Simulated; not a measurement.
# An extra electron or hole in a frame of Li+ TFSI- in sulfolane and ethyl methyl carbonate and propylene carbonate from 330 K (89 atoms), part 3 of 5

Does an extra electron or hole in a frame of Li+ TFSI- in sulfolane and ethyl methyl carbonate and propylene carbonate from 330 K (89 atoms) stay spread out, or do the atoms trap it?

Kohn-Sham DFT, r2SCAN+D4, PAW (set soft_2), plane waves.

The cell: 17 O, 4 S, 22 C, 38 H, 1 N, 6 F and 1 Li. The network of contacts between molecules at the start is that of the classical potential that made the cell. Sampling is at Γ alone, for a cell whose shortest periodic width is 10 Å. The liquid is relaxed first.

So far. Step 2 (Single point at the start): The r.m.s. force at the start is 1.1 eV/Å. Step 3 (Relaxation): The relaxation converged after 28 steps, 5.42 eV below its start, with a largest force component of 0.052 eV/Å.

## (5) An extra electron, atoms held

The electron count changes by one with the atoms held: a vertical process, on a uniform background, with spin and a narrow Fermi–Dirac smearing. Its energy against the neutral cell hangs on the program's zero of potential.

input.yaml

```yaml
crystal:
  lattice:
    - [10.11785, 0.0, 0.0]
    - [0.0, 10.11785, 0.0]
    - [0.0, 0.0, 10.11785]
  atoms:
    [... the 89 atom lines of step 4 ...]
total_charge: -1
kpoints:
  mp_grid: { grid: [1, 1, 1] }
hamiltonian:
  xc: r2scan
  dispersion: d4
scf:
  occupations: { method: fermi_dirac, width: 0.01 }
  lower_state_search: "off"
output:
  forces: true
  stress: true
  populations: true
  dos:
    method: { smearing: { sigma: 0.08 } }
    de: 0.1
    projected: { site_lists: { C: [C], F: [F], H: [H], Li: [Li], "N": ["N"] } }
  eigenvalues: true
  write_density: true
  write_potential: true
  volumetric_format: npy
magnetization:
  spin_polarized: true
  initial_magnetization: 1
```

Started as:

```bash
$ dft run input.yaml --threads 4 --pin off --max-ram 8192MiB --backend cpu --events-out ev --progress --plain --runs-dir out
```

Numbers of over 12 decimals in the logs are rounded to 6 here.

Output:

```text
[...]
Crystal: 89 atoms, lattice volume = 1035.773 Å³
Basis set: ecut = 500 eV, 26193 PW (Γ), exchange–correlation on 300×300×300 points (64 copies of the dense FFT grid, shifted against one another)
Bands: 241, of which v1, the nominal top of the filled ones, is band 152 counted from 1 (151 counted from 0)
Symmetry: 1 space group operations
[...]
k-points: 1
[... 20 lines on functional and potentials left out ...]
Starting moments: Σ|m| = 1 μB on 89 of 89 sites
[...]
SCF iter   1: F=-24791.147509 eV  HF=-24931.767924 eV  |F-HF|=1.41e2  |Δ(HF+E_count)|=         —  Δρ=6.11e-2 (↑6.07e-2 ↓6.11e-2)  dr2=1.90e2  dr2_τ=3.99e0  dr2_m=1.18e-2  M=0.592 μB ∫|m|=0.617 μB  β_m=0.30  ethr=3.10e-3  ⟨swp⟩=6.0  Hψ=2347  notcnv=0  defer=39
[...]
spin=Collinear: Resta preconditioning applied to the charge; magnetization (m = ρ↑ − ρ↓) channel mixes plain (no charge-response kernel on spin).
SCF iter   2: F=-24849.672806 eV  HF=-24890.865928 eV  |F-HF|=4.12e1  |Δ(HF+E_count)|=    4.09e1  Δρ=3.58e-2 (↑3.54e-2 ↓3.58e-2)  dr2=6.35e1  dr2_τ=5.01e-1  dr2_m=5.75e-3  M=0.934 μB ∫|m|=0.955 μB  β_m=0.30  ethr=3.10e-3  ⟨swp⟩=3.0  Hψ=900  notcnv=0  defer=158  κ⁻¹=1.0e0(r=1)
SCF iter   3: F=-24869.609398 eV  HF=-24873.503444 eV  |F-HF|=3.89e0  |Δ(HF+E_count)|=    1.74e1  Δρ=1.66e-2 (↑1.64e-2 ↓1.66e-2)  dr2=9.09e0  dr2_τ=2.22e-1  dr2_m=1.26e-2  M=0.994 μB ∫|m|=1.024 μB  β_m=0.30  ethr=3.10e-3  ⟨swp⟩=3.0  Hψ=865  notcnv=0  defer=162  κ⁻¹=2.9e-2(r=2)
[...]
SCF iter   8: F=-24871.135812 eV  HF=-24871.131455 eV  |F-HF|=4.36e-3  |Δ(HF+E_count)|=   1.24e-2  Δρ=3.51e-4 (↑3.51e-4 ↓3.10e-4)  dr2=2.48e-3  dr2_τ=3.68e-5  dr2_m=5.17e-4  M=1.000 μB ∫|m|=1.059 μB  β_m=1.20  ethr=6.13e-6  ⟨swp⟩=5.0  Hψ=597  notcnv=0  defer=162
[...]
spin-set hold released at iteration 8 (site moments contracting): the magnetisation degrees of freedom join the quasi-Newton model from the next iteration; the mixer history was flushed
SCF iter   9: F=-24871.137137 eV  HF=-24871.135281 eV  |F-HF|=1.86e-3  |Δ(HF+E_count)|=   3.83e-3  Δρ=1.96e-4 (↑1.96e-4 ↓1.65e-4)  dr2=2.19e-3  dr2_τ=1.57e-5  dr2_m=3.52e-5  M=1.000 μB ∫|m|=1.085 μB  β_m=1.20  ethr=8.18e-7  ⟨swp⟩=7.5  Hψ=735  notcnv=0  defer=162  κ⁻¹=1.0e0(r=1)
SCF iter  10: F=-24871.137258 eV  HF=-24871.135446 eV  |F-HF|=1.81e-3  |Δ(HF+E_count)|=   1.64e-4  Δρ=1.50e-4 (↑1.50e-4 ↓1.31e-4)  dr2=2.13e-3  dr2_τ=8.58e-6  dr2_m=6.68e-6  M=1.000 μB ∫|m|=1.088 μB  β_m=1.20  ethr=7.22e-7  ⟨swp⟩=3.5  Hψ=586  notcnv=0  defer=162  κ⁻¹=8.6e-2(r=2)
[...]
SCF iter  22: F=-24871.136697 eV  HF=-24871.136698 eV  |F-HF|=1.10e-6  |Δ(HF+E_count)|=   9.08e-7  Δρ=5.38e-7 (↑5.38e-7 ↓4.41e-7)  dr2=1.58e-8  dr2_τ=1.29e-10  dr2_m=5.96e-10  M=1.000 μB ∫|m|=1.090 μB  β_m=1.20  ethr=1.48e-11  ⟨swp⟩=9.0  Hψ=3337  notcnv=0  κ⁻¹=4.6e-4(r=8)
SCF iter  23: F=-24871.136697 eV  HF=-24871.136697 eV  |F-HF|=2.13e-7  |Δ(HF+E_count)|=   6.20e-7  Δρ=3.36e-7 (↑3.29e-7 ↓3.36e-7)  dr2=7.88e-9  dr2_τ=5.41e-11  dr2_m=1.23e-10  M=1.000 μB ∫|m|=1.090 μB  ethr=5.22e-12  ⟨swp⟩=8.0  Hψ=3174  notcnv=0
SCF 1 converged in 23 iterations: F = -24871.136697 eV  dr2 = 7.88e-9
[...]
this state was not tested for a lower state beside it, because the mixer in use, unlike msr1, does not test its closes by its own steps (another_mixer; see scf.mixing.algorithm and scf.lower_state_search)
SCF converged after 23 iterations
Magnetization: 1.0000 μB (152.0000 up, 151.0000 down)
Absolute magnetization: 1.0921 μB (∫|ρ↑−ρ↓|, with the PAW one-centre terms)
[...]
Per-site moments (μB) at R_I (Å): [(0.000688402, 0.598729), (-0.000226053, 0.598051), (0.00120297, 0.598051), (0.00192332, 0.449008), (0.00215929, 0.449419), [...]
Free energy (F): -24871.136697 eV
[...]
Internal energy: -24871.136694 eV  (E = F + TS)
E sigma→0 (E₀):  -24871.136696 eV
Entropy (-TS):   -0.000003 eV (-0.000 meV/atom)
Fermi energy:    4.795201 eV
[...]
Σ components = -24871.136697   (vs F -24871.136697, Δ=0.00e0)
--- Forces (eV/Å), atoms counted from 1 ---
  atom   1  O     -0.03343255    -0.04340434    -0.07720114
  atom   2  S      0.08448924     0.08921818     0.08941140
  atom   3  O     -0.04721604    -0.00965808    -0.06154672
  atom   4  C      0.05052064     0.04209548    -0.03677142
[...]
atom  89  Li    -0.01924313    -0.03825578    -0.05963678
  max |Σ_I F_I| component: 4.75e-5 eV/Å
--- Stress (GPa, compression-positive) ---
       -0.246901       0.067123       0.109624
        0.067120      -0.503864      -0.079385
        0.109625      -0.079386      -0.282214
  P = ⅓ Tr σ = -0.3443 GPa (-3.443 kbar)
--- Band table (eV) ---
[...]
--- Löwdin populations: 89 sites ---
  site symbol       q [e]    m [muB]
     0      O      6.7846     0.0006
     1      S      3.8824     0.0034
     2      O      6.7783     0.0008
[...]
88     Li      2.2945     0.0488
  spilling = 0.016601 (of n_electrons = 303.000000)
```

The job ended after 3.2 min (4 threads of Arm Neoverse V1, shared host; peak memory 3.4 GiB).

The program notes that the stability of the SCF solution was not settled.

An extra electron, atoms held: the energy stands 4.79 eV above that of the reference, with a moment of 1.00 μB.

The levels nearest the highest filled one (over half full), pooled over k-points and spins:

```tsv
level less the highest filled one (eV)	occupation
-6.21	1
-6.17	1
-6.16	1
0	1
0.227	0
0.346	0
0.474	0
0.479	0
```

Spin density in the ab plane at fractional z = 0.389, with atoms of H and S and O and C and F and Li within 0.2 Å of it.

Ten even steps from '0' (-0.25 × 1e-2 e/Å³) to '9' (1.64 × 1e-2 e/Å³), each cell a mean:
```
1122222222333333322111121111
1112222222333333322111121111
1111122222233333222111111111
1111112222222332222211111111
1111111222222222222211111111
1111111122222222222211111111
1111111111122222222221111111
1111111111111111122221111111
1111111111111111111111111111
1112222111111111111111111111
2212553111111111111111111111
5713993111111111111111111111
0111441111111111222111111110
1012211111111112222111111111
1112321111111122221111111222
1111111111111222221111112222
1111011111112222221111111222
1111111111112222221111111221
1111111210112222221111111111
1111111111122233322111111111
1111111111222333332111111111
1111112122223334432111111111
1111222222233334432111111111
1122222222333333332111110111
```
Columns run along a (10.1 Å), rows up along b (10.1 Å). Atoms in or near the plane, at fractional coordinates: H at (0.86, 0.00), S at (0.17, 0.44), O at (0.03, 0.48), C at (0.17, 0.26), F at (0.29, 0.22), Li at (0.93, 0.65).

## (6) An extra electron, atoms relaxed

The atoms now respond to the charge; the energy gained comes from screening by the atoms, from trapping if the charge localises, and from any strain left in the reference.

input.yaml, the sections that differ from step 5:

```yaml
output:
  forces: true
relax:
  f_tol: 0.05
  max_steps: 90
# crystal, total_charge, kpoints, hamiltonian, scf, magnetization: as in step 5
```

Output:

```text
[...]
Crystal: 89 atoms, lattice volume = 1035.773 Å³
Basis set: ecut = 500 eV, 26193 PW (Γ), exchange–correlation on 300×300×300 points (64 copies of the dense FFT grid, shifted against one another)
Bands: 241, of which v1, the nominal top of the filled ones, is band 152 counted from 1 (151 counted from 0)
Symmetry: 1 space group operations
[...]
k-points: 1
[...]
Starting moments: Σ|m| = 1 μB on 89 of 89 sites
[...]
SCF iter   1: F=-24791.147513 eV  HF=-24931.767923 eV  |F-HF|=1.41e2  |Δ(HF+E_count)|=         —  Δρ=6.11e-2 (↑6.07e-2 ↓6.11e-2)  dr2=1.90e2  dr2_τ=3.99e0  dr2_m=1.18e-2  M=0.592 μB ∫|m|=0.617 μB  β_m=0.30  ethr=3.10e-3  ⟨swp⟩=6.0  Hψ=2347  notcnv=0  defer=39
[...]
SCF iter  16: F=-24871.136687 eV  HF=-24871.136690 eV  |F-HF|=2.93e-6  |Δ(HF+E_count)|=   1.73e-5  Δρ=9.98e-6 (↑9.98e-6 ↓5.76e-6)  dr2=9.94e-6  dr2_τ=1.99e-8  dr2_m=1.59e-7  M=1.000 μB ∫|m|=1.091 μB  ethr=4.45e-9  ⟨swp⟩=1.5  Hψ=1182  notcnv=0
SCF 1 converged in 16 iterations: F = -24871.136687 eV  dr2 = 9.94e-6
[...]
relax step   1: F+E_penalty+E_count = -24871.13668701 eV  Δ(F+E_penalty+E_count) = +0.000e0 eV  max|allowed force component| = 3.880e-1 eV/Å  Δτ_max = 0.0000 Å  (16 SCF iters, dr2 threshold 6.25e-5 eV, accepted)
[... from here on, the SCF cycles and remarks between the steps are left out ...]
relax step   2: F+E_penalty+E_count = -24871.18409113 eV  Δ(F+E_penalty+E_count) = -4.740e-2 eV  max|allowed force component| = 4.781e-1 eV/Å  Δτ_max = 0.0817 Å  (15 SCF iters, dr2 threshold 9.41e-6 eV, accepted)
relax step   3: F+E_penalty+E_count = -24871.38359577 eV  Δ(F+E_penalty+E_count) = -1.995e-1 eV  max|allowed force component| = 1.666e0 eV/Å  Δτ_max = 0.1911 Å  (13 SCF iters, dr2 threshold 1.43e-5 eV, accepted)
relax step   4: F+E_penalty+E_count = -24871.64933649 eV  Δ(F+E_penalty+E_count) = -2.657e-1 eV  max|allowed force component| = 9.260e-1 eV/Å  Δτ_max = 0.1924 Å  (9 SCF iters, dr2 threshold 1.00e-4 eV, accepted)
relax step   5: F+E_penalty+E_count = -24871.67227403 eV  Δ(F+E_penalty+E_count) = -2.294e-2 eV  max|allowed force component| = 2.204e0 eV/Å  Δτ_max = 0.1809 Å  (8 SCF iters, dr2 threshold 1.00e-4 eV, accepted)
relax step   6: F+E_penalty+E_count = -24871.77526307 eV  Δ(F+E_penalty+E_count) = -1.030e-1 eV  max|allowed force component| = 2.765e-1 eV/Å  Δτ_max = 0.0579 Å  (7 SCF iters, dr2 threshold 1.00e-4 eV, accepted)
relax step   7: F+E_penalty+E_count = -24871.79428483 eV  Δ(F+E_penalty+E_count) = -1.902e-2 eV  max|allowed force component| = 1.362e-1 eV/Å  Δτ_max = 0.0674 Å  (8 SCF iters, dr2 threshold 4.78e-6 eV, accepted)
relax step   8: F+E_penalty+E_count = -24871.80815533 eV  Δ(F+E_penalty+E_count) = -1.387e-2 eV  max|allowed force component| = 2.677e-1 eV/Å  Δτ_max = 0.1402 Å  (11 SCF iters, accepted)
relax step   9: F+E_penalty+E_count = -24871.81819995 eV  Δ(F+E_penalty+E_count) = -1.004e-2 eV  max|allowed force component| = 1.862e-1 eV/Å  Δτ_max = 0.0859 Å  (7 SCF iters, dr2 threshold 1.74e-5 eV, accepted)
relax step  10: F+E_penalty+E_count = -24871.82750727 eV  Δ(F+E_penalty+E_count) = -9.307e-3 eV  max|allowed force component| = 1.600e-1 eV/Å  Δτ_max = 0.0959 Å  (7 SCF iters, dr2 threshold 1.68e-5 eV, accepted)
relax step  11: F+E_penalty+E_count = -24871.83352241 eV  Δ(F+E_penalty+E_count) = -6.015e-3 eV  max|allowed force component| = 1.702e-1 eV/Å  Δτ_max = 0.1146 Å  (8 SCF iters, dr2 threshold 1.24e-5 eV, accepted)
relax step  12: F+E_penalty+E_count = -24871.83721157 eV  Δ(F+E_penalty+E_count) = -3.689e-3 eV  max|allowed force component| = 1.654e-1 eV/Å  Δτ_max = 0.0855 Å  (7 SCF iters, dr2 threshold 2.14e-5 eV, accepted)
relax step  13: F+E_penalty+E_count = -24871.84130152 eV  Δ(F+E_penalty+E_count) = -4.090e-3 eV  max|allowed force component| = 1.270e-1 eV/Å  Δτ_max = 0.0538 Å  (7 SCF iters, dr2 threshold 2.58e-5 eV, accepted)
relax step  14: F+E_penalty+E_count = -24871.84613244 eV  Δ(F+E_penalty+E_count) = -4.831e-3 eV  max|allowed force component| = 7.017e-2 eV/Å  Δτ_max = 0.0737 Å  (8 SCF iters, dr2 threshold 9.50e-6 eV, accepted)
relax step  15: F+E_penalty+E_count = -24871.84824531 eV  Δ(F+E_penalty+E_count) = -2.113e-3 eV  max|allowed force component| = 1.100e-1 eV/Å  Δτ_max = 0.0717 Å  (11 SCF iters, accepted)
relax step  16: F+E_penalty+E_count = -24871.84972053 eV  Δ(F+E_penalty+E_count) = -1.475e-3 eV  max|allowed force component| = 1.435e-1 eV/Å  Δτ_max = 0.0609 Å  (8 SCF iters, dr2 threshold 3.70e-6 eV, accepted)
relax step  17: F+E_penalty+E_count = -24871.85268424 eV  Δ(F+E_penalty+E_count) = -2.964e-3 eV  max|allowed force component| = 1.210e-1 eV/Å  Δτ_max = 0.0498 Å  (7 SCF iters, dr2 threshold 2.06e-5 eV, accepted)
relax step  18: F+E_penalty+E_count = -24871.85634611 eV  Δ(F+E_penalty+E_count) = -3.662e-3 eV  max|allowed force component| = 6.669e-2 eV/Å  Δτ_max = 0.1190 Å  (8 SCF iters, dr2 threshold 1.04e-5 eV, accepted)
relax step  19: F+E_penalty+E_count = -24871.85764262 eV  Δ(F+E_penalty+E_count) = -1.297e-3 eV  max|allowed force component| = 1.575e-1 eV/Å  Δτ_max = 0.1612 Å  (12 SCF iters, accepted)
relax step  20: F+E_penalty+E_count = -24871.86096667 eV  Δ(F+E_penalty+E_count) = -3.324e-3 eV  max|allowed force component| = 9.900e-2 eV/Å  Δτ_max = 0.0197 Å  (6 SCF iters, dr2 threshold 7.54e-6 eV, accepted)
relax step  21: F+E_penalty+E_count = -24871.86574543 eV  Δ(F+E_penalty+E_count) = -4.779e-3 eV  max|allowed force component| = 5.780e-2 eV/Å  Δτ_max = 0.1178 Å  (8 SCF iters, dr2 threshold 3.87e-6 eV, accepted)
relax step  22: F+E_penalty+E_count = -24871.86880722 eV  Δ(F+E_penalty+E_count) = -3.062e-3 eV  max|allowed force component| = 1.186e-1 eV/Å  Δτ_max = 0.1963 Å  (11 SCF iters, accepted)
relax step  23: F+E_penalty+E_count = -24871.87057758 eV  Δ(F+E_penalty+E_count) = -1.770e-3 eV  max|allowed force component| = 1.059e-1 eV/Å  Δτ_max = 0.0642 Å  (7 SCF iters, dr2 threshold 4.79e-6 eV, accepted)
relax step  24: F+E_penalty+E_count = -24871.87247261 eV  Δ(F+E_penalty+E_count) = -1.895e-3 eV  max|allowed force component| = 5.114e-2 eV/Å  Δτ_max = 0.0181 Å  (6 SCF iters, dr2 threshold 8.94e-6 eV, accepted)
relax step  25: F+E_penalty+E_count = -24871.87391286 eV  Δ(F+E_penalty+E_count) = -1.440e-3 eV  max|allowed force component| = 2.515e-2 eV/Å  Δτ_max = 0.0614 Å  (10 SCF iters, accepted)
relax step  26: F+E_penalty+E_count = -24871.87461867 eV  Δ(F+E_penalty+E_count) = -7.058e-4 eV  max|allowed force component| = 3.194e-2 eV/Å  Δτ_max = 0.0821 Å  (11 SCF iters, accepted)
[...]
SCF iter   2: F=-24871.874619 eV  HF=-24871.874619 eV  |F-HF|=3.63e-8  |Δ(HF+E_count)|=   1.85e-8  Δρ=5.02e-7 (↑5.02e-7 ↓5.01e-7)  dr2=1.09e-8  dr2_τ=1.00e-10  dr2_m=8.12e-12  M=1.000 μB ∫|m|=1.080 μB  ethr=5.77e-12  ⟨swp⟩=3.0  Hψ=793  notcnv=0
SCF 27 converged in 2 iterations: F = -24871.874619 eV  dr2 = 1.09e-8
SCF converged after 2 iterations
Stability not checked: this state was not tested for a lower state beside it, because the mixer in use, unlike msr1, does not test its closes by its own steps (another_mixer; see scf.mixing.algorithm and scf.lower_state_search)
Magnetization: 1.0000 μB (152.0000 up, 151.0000 down)
Absolute magnetization: 1.0812 μB (∫|ρ↑−ρ↓|, with the PAW one-centre terms)
[...]
Per-site moments (μB) at R_I (Å): [(1.1553018934768105e-5, 0.597317), (1.191747282386966e-5, 0.597317), (2.03600442327548e-5, 0.597450), (8.800316550271132e-6, 0.448640), (5.093306559780734e-6, 0.449123), [...]
Free energy (F): -24871.874619 eV
[...]
Internal energy: -24871.874619 eV  (E = F + TS)
E sigma→0 (E₀):  -24871.874619 eV
Fermi energy:    3.997043 eV
[...]
--- Forces (eV/Å), atoms counted from 1 ---
  atom   1  O      0.01056588    -0.01411291    -0.01275803
  atom   2  S     -0.00939010     0.00282355     0.00711408
  atom   3  O     -0.00795156     0.01002657    -0.00104356
  atom   4  C      0.00350752     0.00449242     0.00329946
  atom   5  C      0.00076459     0.00126440     0.00190904
  atom   6  C     -0.00232728    -0.00152770     0.00192119
  atom   7  C      0.00086536    -0.00204882     0.00010749
  atom   8  H      0.00324166    -0.00297550     0.00053141
  atom   9  H     -0.00007791     0.00358167     0.00041597
  atom  10  H      0.00378122    -0.00007791     0.00226574
  atom  11  H     -0.00369443     0.00279782     0.00015700
  atom  12  H     -0.00072945     0.00022285    -0.00015349
  atom  13  H      0.00325601    -0.00341852    -0.00044687
  atom  14  H     -0.00392833     0.00340026    -0.00002470
[...]
atom  88  H     -0.00234938     0.00284412    -0.00246203
  atom  89  Li    -0.00367988    -0.00006495    -0.00527384
  max |Σ_I F_I| component: 8.06e-5 eV/Å
--- Relaxed structure (26 steps of the walk, 26 accepted, 0 SCFs on fresh bases) ---
  F+E_penalty+E_count = -24871.87461867 eV   max|allowed force component| = 3.194e-2 eV/Å
  atoms:
    - { symbol: O, position: [0.350047, 0.140304, 0.970803] }
    - { symbol: S, position: [0.418896, 0.054788, 0.878990] }
    - { symbol: O, position: [0.494755, 0.945610, 0.932070] }
    - { symbol: C, position: [0.305500, -0.00394692, 0.753939] }
[...]
- { symbol: Li, position: [0.909241, 0.656537, 0.397588] }
```

Elapsed: 30 min, on 4 threads; peak memory 3.3 GiB.

The relaxation converged after 26 steps, 0.738 eV below its start, with a largest force component of 0.032 eV/Å.

An extra electron, atoms relaxed: the energy stands 4.05 eV above that of the reference, with a moment of 1.00 μB.

(Continued in part 4 of 5.)

[Logs are printed without paths, hosts, clocks, repeated set-up lines and the standing remarks that a program may print on its own settings, such as how far it seeks lower states.]

[Hosts, paths, dates, database ids (printed as entryN), source tags and the programs' standing remarks are cut or masked in the printed files.]
